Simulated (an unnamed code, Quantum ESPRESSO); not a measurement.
# Mode couplings of AlRh in the L11 ordering in a second program, part 2 of 6

Each step names its level of theory.

So far. Step 2 (Relaxing tightly for phonons): The largest force is now zero by symmetry and the largest stress component 0.0015 GPa. Step 3 (Second program, ground state): With these potentials, mesh and smearing the cell is at 0.32 GPa. The relaxed cell has a = 2.839, c = 11.853 Å (conventional setting).

The structure was built from a prototype and need not be the compound's stable phase.

## 4. Phonons and couplings with ph.x: cold smearing of 0.2 eV

Level of this step: DFT PBEsol, scalar-relativistic, plane waves, GBRV ultrasoft pseudopotentials (Quantum ESPRESSO).

ph.x gives each mode's frequency and linewidth; λ of a mode follows from Gaussian double-delta sums over the k mesh, here at four widths.

The input, ph.in:

```
phonons and couplings
&INPUTPH
  prefix          = 'x'
  outdir          = './tmp'
  tr2_ph          = 1.0d-15
  fildyn          = 'x.dyn'
  fildvscf        = 'dvscf'
  ldisp           = .true.
  nq1             = 2
  nq2             = 2
  nq3             = 2
  electron_phonon = 'simple'
  el_ph_ngauss    = 0
  el_ph_sigma     = 0.00734986
  el_ph_nsigma    = 4
  alpha_mix(1)    = 0.5
  amass(1)        = 26.9815
  amass(2)        = 102.9055
/
```

The run is started by

```console
$ OMP_NUM_THREADS=1 mpirun -n 4 ph.x -nk 4 -in ph.in > ph.x.log
```

Output:

```text
[banner, memory and clock lines left out]
Program PHONON v.7.5

     ./tmp/x.save/

     IMPORTANT: XC functional enforced from input :
     Exchange-correlation= PBESOL
                           (   1   4  10   8   0   0   0)
     Any further DFT definition will be discarded
     Please, verify this is what you really want

     G-vector sticks info

     negative rho (up, down):  5.569E-02 0.000E+00
     Reading collected, re-writing distributed wavefunctions in ./tmp/

     Dynamical matrices for ( 2, 2, 2)  uniform grid of q-points
     (   4 q-points):
       N         xq(1)         xq(2)         xq(3)
       1   0.000000000   0.000000000   0.000000000
       2   0.250935318   0.250935318  -0.814404134
       3   0.501870635  -0.563468817  -0.563468817
       4  -0.312533499  -0.312533499  -0.312533499

     Number and degeneracy of irreps per q-point
       N         xq(1)         xq(2)         xq(3)   N irreps
       1   0.000000000   0.000000000   0.000000000       4
        1   1   2   2
       2   0.250935318   0.250935318  -0.814404134       6
     No degeneracy
       3   0.501870635  -0.563468817  -0.563468817       6
     No degeneracy
       4  -0.312533499  -0.312533499  -0.312533499       4
        1   2   1   2

     Saving dvscf to file. Distribute only q points, not irreducible representations.

     Calculation of q =    0.0000000   0.0000000   0.0000000

     phonons and couplings

     bravais-lattice index     =            0
     lattice parameter (alat)  =       8.0836  a.u.
     unit-cell volume          =     186.1455 (a.u.)^3
     number of atoms/cell      =            2
     number of atomic types    =            2
     kinetic-energy cut-off    =      45.0000  Ry
     charge density cut-off    =     360.0000  Ry
     convergence threshold     =      1.0E-15
     beta                      =       0.5000
     number of iterations used =            4
     Exchange-correlation= PBESOL
                           (   1   4  10   8   0   0   0)

     celldm(1)=    8.08360  celldm(2)=    0.00000  celldm(3)=    0.00000
     celldm(4)=    0.00000  celldm(5)=    0.00000  celldm(6)=    0.00000

     crystal axes: (cart. coord. in units of alat)
               a(1) = (  0.8462  0.3768  0.3768 )
               a(2) = (  0.3768  0.8462  0.3768 )
               a(3) = (  0.3768  0.3768  0.8462 )

     reciprocal axes: (cart. coord. in units 2 pi/alat)
               b(1) = (  1.6288 -0.5019 -0.5019 )
               b(2) = ( -0.5019  1.6288 -0.5019 )
               b(3) = ( -0.5019 -0.5019  1.6288 )

     Atoms inside the unit cell:

     Cartesian axes

     site n.  atom      mass           positions (alat units)
        1  Al     26.9815   tau(    1) = (    0.00000    0.00000    0.00000  )
        2  Rh    102.9055   tau(    2) = (    0.79991    0.79991    0.79991  )

     Computing dynamical matrix for
                    q = (   0.0000000   0.0000000   0.0000000 )

     13 Sym.Ops. (with q -> -q+G )

     G cutoff =  595.8718  (  21525 G-vectors)     FFT grid: ( 50, 50, 50)
     G cutoff =  297.9359  (   7609 G-vectors)  smooth grid: ( 36, 36, 36)

     number of k points=    65  Marzari-Vanderbilt smearing, width (Ry)=  0.0147

     PseudoPot. # 1 for Al read from file:
     ./pseudo/Al.upf
     Pseudo is Ultrasoft + core correction, Zval =  3.0
     Using radial grid of  893 points,  3 beta functions with:
                l(1) =   0
                l(2) =   1
                l(3) =   2
     Q(r) pseudized with  8 coefficients,  rinner =    0.900   0.900   0.900
                                                       0.900   0.900

     PseudoPot. # 2 for Rh read from file:
     ./pseudo/Rh.upf
     Pseudo is Ultrasoft + core correction, Zval = 15.0
     Using radial grid of  969 points,  7 beta functions with:
                l(1) =   0
                l(2) =   0
                l(3) =   1
                l(4) =   1
                l(5) =   2
                l(6) =   2
                l(7) =   2
     Q(r) pseudized with  8 coefficients,  rinner =    1.200   1.200   1.200
                                                       1.200   1.200

     Mode symmetry, D_3d (-3m)  point group:

     Atomic displacements:
     There are    4 irreducible representations

     Representation     1      1 modes -  To be done

     Representation     2      1 modes -  To be done

     Representation     3      2 modes -  To be done

     Representation     4      2 modes -  To be done

     Alpha used in Ewald sum =   2.8000

     negative rho (up, down):  5.569E-02 0.000E+00

     Representation #   1 mode #   1

     Self-consistent Calculation

     Pert. #  1: Fermi energy shift (Ry) =     0.0000E+00     0.0000E+00

      thresh= 1.000E-02 alpha_mix =  0.500 |ddv_scf|^2 =  8.122E-07

     Pert. #  1: Fermi energy shift (Ry) =     0.0000E+00     0.0000E+00

      thresh= 9.012E-05 alpha_mix =  0.500 |ddv_scf|^2 =  1.201E-07

     Pert. #  1: Fermi energy shift (Ry) =     0.0000E+00     0.0000E+00

      thresh= 3.465E-05 alpha_mix =  0.500 |ddv_scf|^2 =  7.010E-09

     Pert. #  1: Fermi energy shift (Ry) =     0.0000E+00     0.0000E+00

      thresh= 8.372E-06 alpha_mix =  0.500 |ddv_scf|^2 =  3.132E-11

     Pert. #  1: Fermi energy shift (Ry) =     0.0000E+00     0.0000E+00

      thresh= 5.597E-07 alpha_mix =  0.500 |ddv_scf|^2 =  1.544E-12

     Pert. #  1: Fermi energy shift (Ry) =     0.0000E+00     0.0000E+00

      thresh= 1.242E-07 alpha_mix =  0.500 |ddv_scf|^2 =  1.047E-13

     Pert. #  1: Fermi energy shift (Ry) =     0.0000E+00     0.0000E+00

      thresh= 3.235E-08 alpha_mix =  0.500 |ddv_scf|^2 =  2.664E-16

     End of self-consistent calculation

     Convergence has been achieved

     Representation #   2 mode #   2

     Self-consistent Calculation

     Pert. #  1: Fermi energy shift (Ry) =     0.0000E+00     0.0000E+00

      thresh= 1.000E-02 alpha_mix =  0.500 |ddv_scf|^2 =  9.221E-05

     Pert. #  1: Fermi energy shift (Ry) =     0.0000E+00     0.0000E+00

      thresh= 9.602E-04 alpha_mix =  0.500 |ddv_scf|^2 =  1.151E-05

     Pert. #  1: Fermi energy shift (Ry) =     0.0000E+00     0.0000E+00

      thresh= 3.393E-04 alpha_mix =  0.500 |ddv_scf|^2 =  5.079E-08

     Pert. #  1: Fermi energy shift (Ry) =     0.0000E+00     0.0000E+00

      thresh= 2.254E-05 alpha_mix =  0.500 |ddv_scf|^2 =  5.032E-10

     Pert. #  1: Fermi energy shift (Ry) =     0.0000E+00     0.0000E+00

      thresh= 2.243E-06 alpha_mix =  0.500 |ddv_scf|^2 =  1.544E-11

     Pert. #  1: Fermi energy shift (Ry) =     0.0000E+00     0.0000E+00

      thresh= 3.930E-07 alpha_mix =  0.500 |ddv_scf|^2 =  6.315E-13

[...]
PseudoPot. # 2 for Rh read from file:
     ./pseudo/Rh.upf
     Pseudo is Ultrasoft + core correction, Zval = 15.0
     Using radial grid of  969 points,  7 beta functions with:
[...]
Q(r) pseudized with  8 coefficients,  rinner =    1.200   1.200   1.200
                                                       1.200   1.200

     atomic species   valence    mass     pseudopotential
     Al                3.00    26.98150     Al( 1.00)
     Rh               15.00   102.90550     Rh( 1.00)

     12 Sym. Ops., with inversion, found

   Cartesian axes

     site n.     atom                  positions (alat units)
         1        Al     tau(   1) = (   0.0000000   0.0000000   0.0000000  )
         2        Rh     tau(   2) = (   0.7999143   0.7999143   0.7999143  )

     number of k points=   130  Marzari-Vanderbilt smearing, width (Ry)=  0.0147

     Number of k-points >= 100: set verbosity='high' to print them.

     Dense  grid:    21525 G-vectors     FFT dimensions: (  50,  50,  50)

     Smooth grid:     7609 G-vectors     FFT dimensions: (  36,  36,  36)

     The potential is recalculated from file :
     ./tmp/_ph0/x.q_4/x.save/charge-density

     negative rho (up, down):  5.569E-02 0.000E+00
     Starting wfcs are   16 atomic +    2 random wfcs

     Band Structure Calculation
     Davidson diagonalization with overlap

     ethr =  5.56E-11,  avg # of iterations = 14.0

     End of band structure calculation

     Number of k-points >= 100: set verbosity='high' to print the bands.

     the Fermi energy is    15.0973 ev

     Writing config to output data dir ./tmp/_ph0/x.q_4/x.save/ :
     XML data file

     phonons and couplings

     bravais-lattice index     =            0
     lattice parameter (alat)  =       8.0836  a.u.
     unit-cell volume          =     186.1455 (a.u.)^3
     number of atoms/cell      =            2
     number of atomic types    =            2
     kinetic-energy cut-off    =      45.0000  Ry
     charge density cut-off    =     360.0000  Ry
     convergence threshold     =      1.0E-15
     beta                      =       0.5000
     number of iterations used =            4
     Exchange-correlation= PBESOL
                           (   1   4  10   8   0   0   0)

     celldm(1)=    8.08360  celldm(2)=    0.00000  celldm(3)=    0.00000
     celldm(4)=    0.00000  celldm(5)=    0.00000  celldm(6)=    0.00000

     crystal axes: (cart. coord. in units of alat)
               a(1) = (  0.8462  0.3768  0.3768 )
               a(2) = (  0.3768  0.8462  0.3768 )
               a(3) = (  0.3768  0.3768  0.8462 )

     reciprocal axes: (cart. coord. in units 2 pi/alat)
               b(1) = (  1.6288 -0.5019 -0.5019 )
               b(2) = ( -0.5019  1.6288 -0.5019 )
               b(3) = ( -0.5019 -0.5019  1.6288 )

     Atoms inside the unit cell:

     Cartesian axes

     site n.  atom      mass           positions (alat units)
        1  Al     26.9815   tau(    1) = (    0.00000    0.00000    0.00000  )
        2  Rh    102.9055   tau(    2) = (    0.79991    0.79991    0.79991  )

     Computing dynamical matrix for
                    q = (  -0.3125335  -0.3125335  -0.3125335 )

     13 Sym.Ops. (with q -> -q+G )

     G cutoff =  595.8718  (  21525 G-vectors)     FFT grid: ( 50, 50, 50)
     G cutoff =  297.9359  (   7609 G-vectors)  smooth grid: ( 36, 36, 36)

     number of k points=   130  Marzari-Vanderbilt smearing, width (Ry)=  0.0147

     PseudoPot. # 1 for Al read from file:
     ./pseudo/Al.upf
     Pseudo is Ultrasoft + core correction, Zval =  3.0
     Using radial grid of  893 points,  3 beta functions with:
[...]
l(3) =   2
     Q(r) pseudized with  8 coefficients,  rinner =    0.900   0.900   0.900
                                                       0.900   0.900

     PseudoPot. # 2 for Rh read from file:
     ./pseudo/Rh.upf
     Pseudo is Ultrasoft + core correction, Zval = 15.0
     Using radial grid of  969 points,  7 beta functions with:
                l(1) =   0
                l(2) =   0
                l(3) =   1
                l(4) =   1
                l(5) =   2
                l(6) =   2
                l(7) =   2
     Q(r) pseudized with  8 coefficients,  rinner =    1.200   1.200   1.200
                                                       1.200   1.200

     Mode symmetry, D_3d (-3m)  point group:

     Atomic displacements:
     There are    4 irreducible representations

     Representation     1      1 modes -  To be done

     Representation     2      2 modes -  To be done

     Representation     3      1 modes -  To be done

     Representation     4      2 modes -  To be done

     Alpha used in Ewald sum =   2.8000

     negative rho (up, down):  5.569E-02 0.000E+00

     Representation #   1 mode #   1

     Self-consistent Calculation

[...]
End of self-consistent calculation

     Convergence has been achieved

     Representation #   2 modes #   2   3

     Self-consistent Calculation

[...]
End of self-consistent calculation

     Convergence has been achieved

     Representation #   3 mode #   4

     Self-consistent Calculation

[...]
thresh= 4.760E-08 alpha_mix =  0.500 |ddv_scf|^2 =  1.581E-14

      thresh= 1.257E-08 alpha_mix =  0.500 |ddv_scf|^2 =  6.648E-16

     End of self-consistent calculation

     Convergence has been achieved

     Representation #   4 modes #   5   6

     Self-consistent Calculation

      thresh= 1.000E-02 alpha_mix =  0.500 |ddv_scf|^2 =  2.058E-08

      thresh= 1.435E-05 alpha_mix =  0.500 |ddv_scf|^2 =  4.665E-09

      thresh= 6.830E-06 alpha_mix =  0.500 |ddv_scf|^2 =  1.013E-11

      thresh= 3.183E-07 alpha_mix =  0.500 |ddv_scf|^2 =  8.080E-14

      thresh= 2.843E-08 alpha_mix =  0.500 |ddv_scf|^2 =  9.579E-15

      thresh= 9.787E-09 alpha_mix =  0.500 |ddv_scf|^2 =  5.578E-16

     End of self-consistent calculation

     Convergence has been achieved

     Number of q in the star =    1
     List of q in the star:
          1  -0.312533499  -0.312533499  -0.312533499

     Diagonalizing the dynamical matrix

     q = (   -0.312533499  -0.312533499  -0.312533499 )

 **************************************************************************
     freq (    1) =       1.834984 [THz] =      61.208462 [cm-1]
     freq (    2) =       1.834984 [THz] =      61.208462 [cm-1]
     freq (    3) =       5.232088 [THz] =     174.523671 [cm-1]
     freq (    4) =       5.585604 [THz] =     186.315685 [cm-1]
     freq (    5) =       5.585604 [THz] =     186.315685 [cm-1]
     freq (    6) =      10.444221 [THz] =     348.381722 [cm-1]
 **************************************************************************

     Mode symmetry, D_3d (-3m)  point group:

     freq (   1-   2) =         61.2  [cm-1]   --> E_g  L_3
     freq (   3-   3) =        174.5  [cm-1]   --> A_1g L_1
     freq (   4-   5) =        186.3  [cm-1]   --> E_u  L_3'
     freq (   6-   6) =        348.4  [cm-1]   --> A_2u L_2'

     Gaussian Broadening:   0.007 Ry, ngauss=   0
     DOS = 13.504482 states/spin/Ry/Unit Cell at Ef= 15.073082 eV
     double delta at Ef =677.829108
[...]
Gaussian Broadening:   0.015 Ry, ngauss=   0
     DOS = 11.565794 states/spin/Ry/Unit Cell at Ef= 15.098993 eV
     double delta at Ef =465.853846
[...]
Gaussian Broadening:   0.022 Ry, ngauss=   0
     DOS = 10.207060 states/spin/Ry/Unit Cell at Ef= 15.117361 eV
     double delta at Ef =332.215429
[...]
lambda(    5)=  0.0111   gamma=    3.39 GHz
     lambda(    6)=  0.0556   gamma=   59.07 GHz

     Gaussian Broadening:   0.029 Ry, ngauss=   0
     DOS =  9.489406 states/spin/Ry/Unit Cell at Ef= 15.130047 eV
     double delta at Ef =258.801111
     lambda(    1)=  0.3261   gamma=    9.95 GHz
     lambda(    2)=  0.3261   gamma=    9.95 GHz
     lambda(    3)=  0.0416   gamma=   10.31 GHz
     lambda(    4)=  0.0097   gamma=    2.74 GHz
     lambda(    5)=  0.0097   gamma=    2.74 GHz
     lambda(    6)=  0.0466   gamma=   46.04 GHz
```

Hardware: 4 MPI ranks of Arm Neoverse V1, shared host.

Numbers from this step:

| Item | Value |
| --- | --- |
| highest frequency, solved or plainly interpolated | 348.4 cm⁻¹ |
| omega log against width | 15.6, 14.25, 14.61, 14.9 meV, at widths 0.1 to 0.4 eV |

As ph.x prints them, no sum rule imposed; at the zone centre the sum is no linewidth. Double-delta sums:

| q1 | q2 | q3 | star | mode | omega (meV) | lambda_q, sigma 0.1 eV | lambda_q, sigma 0.2 eV | lambda_q, sigma 0.3 eV | lambda_q, sigma 0.4 eV | half width at sigma 0.2 (meV) |
| --- | --- | --- | --- | --- | --- | --- | --- | --- | --- | --- |
| 0 | 0 | 0 | 1 | 1 | -0.858 | 0 | 0 | 0 | 0 | 0 |
| 0 | 0 | 0 | 1 | 2 | -0.858 | 0 | 0 | 0 | 0 | 0 |
| 0 | 0 | 0 | 1 | 3 | -0.3585 | 0 | 0 | 0 | 0 | 0 |
| 0 | 0 | 0 | 1 | 4 | 23.41 | 0.0017 | 0.0013 | 0.001 | 0.001 | 0.001861 |
| 0 | 0 | 0 | 1 | 5 | 23.41 | 0.0017 | 0.0013 | 0.001 | 0.001 | 0.001861 |
| 0 | 0 | 0 | 1 | 6 | 42.8 | 0 | 0 | 0 | 2.00e-4 | 0 |
| 0 | 0 | 0.5 | 3 | 1 | 16.44 | 0.0669 | 0.0891 | 0.0998 | 0.1025 | 0.06431 |
| 0 | 0 | 0.5 | 3 | 2 | 17.72 | 0.0977 | 0.0532 | 0.0543 | 0.0619 | 0.04462 |
| 0 | 0 | 0.5 | 3 | 3 | 24.35 | 0.1587 | 0.13 | 0.1232 | 0.1138 | 0.2059 |
| 0 | 0 | 0.5 | 3 | 4 | 30.11 | 0.0282 | 0.0117 | 0.0081 | 0.007 | 0.02833 |
| 0 | 0 | 0.5 | 3 | 5 | 40.86 | 0.0234 | 0.0215 | 0.0173 | 0.0149 | 0.09603 |
| 0 | 0 | 0.5 | 3 | 6 | 42.11 | 0.1115 | 0.0788 | 0.0656 | 0.0605 | 0.3733 |
| 0 | 0.5 | 0.5 | 3 | 1 | 11.33 | 0.1761 | 0.3736 | 0.3548 | 0.3244 | 0.128 |
| 0 | 0.5 | 0.5 | 3 | 2 | 14.4 | 0.1548 | 0.1122 | 0.0947 | 0.0957 | 0.06208 |
| 0 | 0.5 | 0.5 | 3 | 3 | 18.85 | 0.1764 | 0.1686 | 0.1498 | 0.1336 | 0.1601 |
| 0 | 0.5 | 0.5 | 3 | 4 | 29.43 | 0.0168 | 0.0109 | 0.0092 | 0.0089 | 0.02531 |
| 0 | 0.5 | 0.5 | 3 | 5 | 39.81 | 0.0131 | 0.0121 | 0.011 | 0.0101 | 0.05132 |
| 0 | 0.5 | 0.5 | 3 | 6 | 42.21 | 0.0077 | 0.0096 | 0.0079 | 0.0069 | 0.04549 |
| 0.5 | 0.5 | 0.5 | 1 | 1 | 7.589 | 0.5942 | 0.5844 | 0.4161 | 0.3261 | 0.08987 |
| 0.5 | 0.5 | 0.5 | 1 | 2 | 7.589 | 0.5942 | 0.5844 | 0.4161 | 0.3261 | 0.08987 |
| 0.5 | 0.5 | 0.5 | 1 | 3 | 21.64 | 0.2318 | 0.0936 | 0.0553 | 0.0416 | 0.117 |
| 0.5 | 0.5 | 0.5 | 1 | 4 | 23.1 | 0.0187 | 0.0124 | 0.0111 | 0.0097 | 0.01762 |
| 0.5 | 0.5 | 0.5 | 1 | 5 | 23.1 | 0.0187 | 0.0124 | 0.0111 | 0.0097 | 0.01762 |
| 0.5 | 0.5 | 0.5 | 1 | 6 | 43.19 | 0.0639 | 0.0648 | 0.0556 | 0.0466 | 0.323 |

Mean over the q mesh without its centre; few wavevectors enter, so none of the widths can be taken as converged. Table of coupling constant λ, lambda by Gaussian width:

| Gaussian width (eV) | coupling constant λ, lambda |
| --- | --- |
| 0.100 | 0.659 |
| 0.200 | 0.652 |
| 0.300 | 0.565 |
| 0.400 | 0.511 |

λ runs from 0.659 at 0.1 eV to 0.511 at 0.4 eV.

(Part 2 of 6 ends here.)

[Logs are printed without paths, hosts, clocks, repeated set-up lines and the standing remarks that a program may print on its own settings, such as how far it seeks lower states.]

[Hosts, paths, dates, database ids (printed as entryN), source tags and the programs' standing remarks are cut or masked in the printed files.]
